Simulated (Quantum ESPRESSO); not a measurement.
**Carriers in InP (3C polytype, cell built by hand)**

Aim: where do the bands of InP (3C polytype, cell built by hand) have their extrema, how heavy are electrons and holes, and what Seebeck coefficient follows?

Main program and level: Quantum ESPRESSO 7.5; DFT PBEsol, scalar-relativistic, plane waves, GBRV ultrasoft pseudopotentials.

This is a report of a sequence of runs, with most program output left out.

## 1. The structure

Symmetry: F-43m, No. 216, cubic system. The conventional cell has a = 5.869 Å, b = 5.869 Å, c = 5.869 Å, α = 90.00°, β = 90.00°, γ = 90.00°. Nearest to In lie 4 P at 2.54 Å. Nearest to P lie 4 In at 2.54 Å. Farther neighbours are not listed.

## 2. A first look on a coarse mesh

A cheap first run: it tells metal from semiconductor and sets the mesh and the occupations of what follows.

Contents of probe.in:

```
 &control
    calculation='scf',
    prefix='x',
    outdir='./tmp',
    pseudo_dir='./pseudo',
    tprnfor=.true.,
    tstress=.true.,
    verbosity='high',
 /
 &system
    ibrav=0,
    nat=2,
    ntyp=2,
    ecutwfc=40.0,
    ecutrho=240.0,
    occupations='smearing',
    smearing='gaussian',
    degauss=0.01,
 /
 &electrons
    conv_thr=1.0d-07,
    mixing_beta=0.7,
    electron_maxstep=100,
 /
ATOMIC_SPECIES
 In    114.8180  In.upf
 P      30.9738  P.upf
CELL_PARAMETERS angstrom
     0.000000000    2.934493000    2.934493000
     2.934493000    0.000000000    2.934493000
     2.934493000    2.934493000    0.000000000
ATOMIC_POSITIONS crystal
 In     0.000000000   0.000000000   0.000000000
 P      0.750000000   0.750000000   0.750000000
K_POINTS automatic
 6 6 6 0 0 0
```

The run is started by

```sh
$ OMP_NUM_THREADS=1 mpirun -n 4 pw.x -nk 4 -in probe.in > probe.out
```

Wall time 7.5 s (4 MPI ranks of Intel Xeon at 2.50GHz (Skylake/Cascade Lake), shared host); peak memory 0.08 GiB.

Numbers from this step:

| Property | Result |
| --- | --- |
| free energy | -2023.0658 eV |
| energy per atom | -1011.5329 eV |
| volume per atom | 25.27 Å³ |
| pressure | -0.1950 GPa |
| gap on the ground-state mesh | 0.5665 eV |

The cell starts near rest (-0.2 GPa), and the mesh shows a gap of 0.57 eV.

## 3. Relaxation

Gaps and masses hang on the geometry, which is therefore relaxed at this level first.

Contents of relax.in:

```
 &control
    calculation='vc-relax',
    prefix='x',
    outdir='./tmp',
    pseudo_dir='./pseudo',
    tprnfor=.true.,
    tstress=.true.,
    forc_conv_thr=2.0d-05,
    etot_conv_thr=1.0d-07,
    nstep=40,
 /
 &system
    ibrav=0,
    nat=2,
    ntyp=2,
    ecutwfc=40.0,
    ecutrho=240.0,
    occupations='fixed',
    nbnd=11,
 /
 &electrons
    conv_thr=1.0d-11,
    mixing_beta=0.7,
    electron_maxstep=100,
 /
 &ions
 /
 &cell
    press_conv_thr=0.1,
 /
ATOMIC_SPECIES
 In    114.8180  In.upf
 P      30.9738  P.upf
CELL_PARAMETERS angstrom
     0.000000000    2.934493000    2.934493000
     2.934493000    0.000000000    2.934493000
     2.934493000    2.934493000    0.000000000
ATOMIC_POSITIONS crystal
 In     0.000000000   0.000000000   0.000000000
 P      0.750000000   0.750000000   0.750000000
K_POINTS automatic
 10 10 10 0 0 0
```

The run is started by

```sh
$ OMP_NUM_THREADS=1 mpirun -n 4 pw.x -nk 4 -in relax.in > relax.out
```

Elapsed: 52 s, on 4 MPI ranks; peak memory 0.09 GiB; 3.4 min of CPU time.

The steps of the relaxation:

```csv
step,energy less that of the first step (eV),largest force (eV/Å),volume (Å³)
1,0.0000,0.0000,50.54
2,-0.0002,0.0000,50.45
3,-0.0003,0.0000,50.32
4,-0.0003,0.0000,50.28
5,-0.0003,0.0000,50.28
6,0.0006,0.0000,50.28
```

```csv
"conventional cell, symmetrised",before,after,change
a (Å),5.869,5.859,-0.2 %
b (Å),5.869,5.859,-0.2 %
c (Å),5.869,5.859,-0.2 %
volume (Å³/atom),25.27,25.14,-0.5 %
```

The relaxed structure:

```cif
data_structure
_symmetry_space_group_name_H-M 'P 1'
_symmetry_Int_Tables_number 1
_cell_length_a 4.1429
_cell_length_b 4.1429
_cell_length_c 4.1429
_cell_angle_alpha 60.000
_cell_angle_beta 60.000
_cell_angle_gamma 60.000
_cell_volume 50.28
loop_
_atom_site_label
_atom_site_type_symbol
_atom_site_fract_x
_atom_site_fract_y
_atom_site_fract_z
_atom_site_occupancy
In1 In 0.00000 0.00000 0.00000 1
P2 P 0.75000 0.75000 0.75000 1
```

Numbers from this step:

* free energy: -2023.0790 eV
* energy per atom: -1011.5395 eV
* volume per atom: 25.14 Å³
* pressure: 0.01200 GPa
* gap on the ground-state mesh: 0.5972 eV

The cell shrank by 0.5 % in volume.

## 4. Ground state

The self-consistent density of the unstrained cell, on which its band runs build.

Contents of scf.in:

```
 &control
    calculation='scf',
    prefix='x',
    outdir='./tmp',
    pseudo_dir='./pseudo',
    tprnfor=.true.,
    tstress=.true.,
 /
 &system
    ibrav=0,
    nat=2,
    ntyp=2,
    ecutwfc=40.0,
    ecutrho=240.0,
    occupations='fixed',
    nbnd=11,
 /
 &electrons
    conv_thr=1.0d-12,
    mixing_beta=0.7,
    electron_maxstep=100,
 /
ATOMIC_SPECIES
 In    114.8180  In.upf
 P      30.9738  P.upf
CELL_PARAMETERS angstrom
     0.000000000    2.929453459    2.929453459
     2.929453459    0.000000000    2.929453459
     2.929453459    2.929453459    0.000000000
ATOMIC_POSITIONS crystal
 In     0.000000000   0.000000000   0.000000000
 P      0.750000000   0.750000000   0.750000000
K_POINTS automatic
 10 10 10 0 0 0
```

The run is started by

```sh
$ OMP_NUM_THREADS=1 mpirun -n 4 pw.x -nk 4 -in scf.in > scf.out
```

It took 14 s on 4 MPI ranks; peak memory 0.08 GiB; 54 s of CPU time.

At this level the gap is 0.60 eV on the k-mesh of the self-consistent run, which can miss the band edges.

## 5. Band mesh and path

Transport needs the bands over the whole zone. They are solved at fixed density on 18×18×18 points, with empty bands.

Contents of nscf.in:

```
 &control
  verbosity = 'high'
    calculation='nscf',
    prefix='x',
    outdir='./tmp',
    pseudo_dir='./pseudo',
 /
 &system
  nbnd = 17
    ibrav=0,
    nat=2,
    ntyp=2,
    ecutwfc=40.0,
    ecutrho=240.0,
    occupations='fixed',
 /
 &electrons
  diago_full_acc = .true.
  diago_thr_init = 1.0d-9
    conv_thr=1.0d-12,
    mixing_beta=0.7,
    electron_maxstep=100,
 /
ATOMIC_SPECIES
 In    114.8180  In.upf
 P      30.9738  P.upf
CELL_PARAMETERS angstrom
     0.000000000    2.929453459    2.929453459
     2.929453459    0.000000000    2.929453459
     2.929453459    2.929453459    0.000000000
ATOMIC_POSITIONS crystal
 In     0.000000000   0.000000000   0.000000000
 P      0.750000000   0.750000000   0.750000000
K_POINTS automatic
 18 18 18 0 0 0
```

The run is started by

```sh
$ OMP_NUM_THREADS=1 mpirun -n 4 pw.x -nk 4 -in nscf.in > nscf.out
```

Wall time 35 s (4 MPI ranks); peak memory 0.08 GiB.

This step gave:

* gap on the band mesh: 0.5971 eV

## 6. Bands along a path

The levels are followed along a path through the zone.

A path through the symmetry points, for the eye.

bands.in, as its differences from nscf.in of step 5:

```diff
@@ -2,3 +2,3 @@
   verbosity = 'high'
-    calculation='nscf',
+    calculation='bands',
     prefix='x',
@@ -33,3 +33,12 @@
  P      0.750000000   0.750000000   0.750000000
-K_POINTS automatic
- 18 18 18 0 0 0
+K_POINTS crystal
+ 50
+   0.000000000  0.000000000  0.000000000 1
+  -0.062500000 -0.062500000  0.000000000 1
+  -0.125000000 -0.125000000  0.000000000 1
+  -0.187500000 -0.187500000  0.000000000 1
+  -0.250000000 -0.250000000  0.000000000 1
+  -0.312500000 -0.312500000  0.000000000 1
+  -0.375000000 -0.375000000  0.000000000 1
+  -0.437500000 -0.437500000  0.000000000 1
+      [... 42 more points cut here ...]
```

The run is started by

```sh
$ OMP_NUM_THREADS=1 mpirun -n 4 pw.x -nk 4 -in bands.in > bands.out
```

The job ended after 11 s (4 MPI ranks; peak memory 0.08 GiB; 42 s of CPU time).

The electronic bands at the labelled points (eV, zero at the Fermi or highest occupied level of the dense run; v1 is the highest filled band, c1 the lowest empty one):

```csv
point,v3,v2,v1,c1,c2,c3,c4
Γ,0.00,0.00,0.00,0.60,4.00,4.00,4.00
halfway,-3.38,-1.44,-1.44,2.37,3.04,6.30,6.30
X,-5.83,-2.37,-2.37,1.63,2.17,9.06,9.50
halfway,-5.79,-2.80,-2.27,1.92,2.78,8.27,8.62
U,-5.68,-3.37,-1.98,2.25,4.31,7.41,7.43
jump to K,-5.68,-3.37,-1.98,2.25,4.31,7.41,7.43
halfway,-3.85,-2.06,-0.58,2.76,4.58,4.92,5.10
Γ,0.00,0.00,0.00,0.60,4.00,4.00,4.00
halfway,-3.49,-0.57,-0.57,1.69,4.71,4.71,5.21
L,-5.81,-0.99,-0.99,1.39,4.73,4.73,6.94
halfway,-5.62,-2.75,-1.67,3.09,4.07,5.80,7.12
W,-5.68,-3.01,-2.98,4.20,4.32,5.46,6.07
halfway,-5.76,-2.71,-2.70,2.57,3.02,7.56,7.62
X,-5.83,-2.37,-2.37,1.63,2.17,9.06,9.50
```

On this path the gap is direct, 0.60 eV, with the valence top at Γ and the conduction bottom at Γ.

## 7. Effective masses

The curvature is taken from levels at small steps around each extremum, in 13 directions and at two step lengths.

bands.in, as its differences from that of step 6:

```diff
@@ -34,11 +34,11 @@
 K_POINTS crystal
- 50
+ 159
    0.000000000  0.000000000  0.000000000 1
-  -0.062500000 -0.062500000  0.000000000 1
-  -0.125000000 -0.125000000  0.000000000 1
-  -0.187500000 -0.187500000  0.000000000 1
-  -0.250000000 -0.250000000  0.000000000 1
-  -0.312500000 -0.312500000  0.000000000 1
-  -0.375000000 -0.375000000  0.000000000 1
-  -0.437500000 -0.437500000  0.000000000 1
-      [... 42 more points cut here ...]
+   0.000000000  0.003729896  0.003729896 1
+   0.003729896  0.000000000  0.003729896 1
+   0.003729896  0.003729896  0.000000000 1
+   0.002637435  0.002637435  0.005274869 1
+  -0.002637435  0.002637435  0.000000000 1
+   0.002637435  0.005274869  0.002637435 1
+  -0.002637435  0.000000000  0.002637435 1
+      [... 151 more points cut here ...]
```

Wall time 27 s (4 MPI ranks); peak memory 0.08 GiB.

This step gave:

```yaml
gap: 0.5971 eV
least_direct_gap_at_the_extrema: 0.5971 eV
```

Principal masses from central differences at 0.008 and 0.03 1/Å; none where several bands meet, where no mass tensor could be fitted or where the gap at the point is too small for a parabola; 0.04 and 0.08 1/Å away from Γ, extrapolated to zero step, since the plane-wave count jumps with k. Band extrema:

```
      band  point  k1  k2    k3  valleys in the zone  degeneracy  E - E_VBM (eV)  direct gap there (eV)  m1 (m_e)  m2 (m_e)  m3 (m_e)  DOS mass of one valley (m_e)  conductivity mass (m_e)  non-parabolicity (1/eV)
conduction      Γ   0   0     0                    1           1          0.5971                 0.5971    0.0476    0.0476    0.0476                        0.0476                   0.0476                      1.7
conduction      L   0   0  -0.5                    4           1           1.391                  2.385     0.136     0.136      2.15                         0.342                    0.198                        -
   valence      Γ   0   0     0                    1           3               0                 0.5971         -         -         -                             -                        -                        -
```

Cartesian directions of the cell. Directional masses, by row:

```
      band  point  branch from the edge  offset from the edge (eV)  m along 100 (m_e)  m along 010 (m_e)  m along 001 (m_e)  m along 110 (m_e)  m along 101 (m_e)  m along 011 (m_e)  m along 111 (m_e)
conduction      Γ                     1                          0             0.0476             0.0476             0.0476             0.0476             0.0476             0.0476             0.0476
conduction      L                     1                          0              0.198              0.198              0.198              0.362              0.136              0.136              0.152
   valence      Γ                     1                          0              0.422              0.422              0.422               2.53               2.53               2.53              0.951
   valence      Γ                     2                          0              0.422              0.422              0.422              0.422              0.422              0.422              0.951
   valence      Γ                     3                          0             0.0474             0.0474             0.0474             0.0434             0.0434             0.0434             0.0422
```

Band alignment, in eV, zero at the valence-band maximum:

|  | energy (eV) |
| --- | --- |
| conduction Γ | 0.60 |
| conduction L | 1.39 |
| valence Γ | 0.00 |
| valence Γ | 0.00 |
| valence Γ | 0.00 |

The refined gap is 0.597 eV, within a few meV of the value on the ground-state mesh. The valence top is threefold here, which spin–orbit coupling would split.

[end of part 1 of 2]

[Launcher and loader lines and one remark on files are left out of these logs.]

[Logs are printed without paths, hosts, clocks, repeated set-up lines and the standing remarks that a program may print on its own settings, such as how far it seeks lower states.]

[Hosts, paths, dates, database ids (printed as entryN), source tags and the programs' standing remarks are cut or masked in the printed files.]
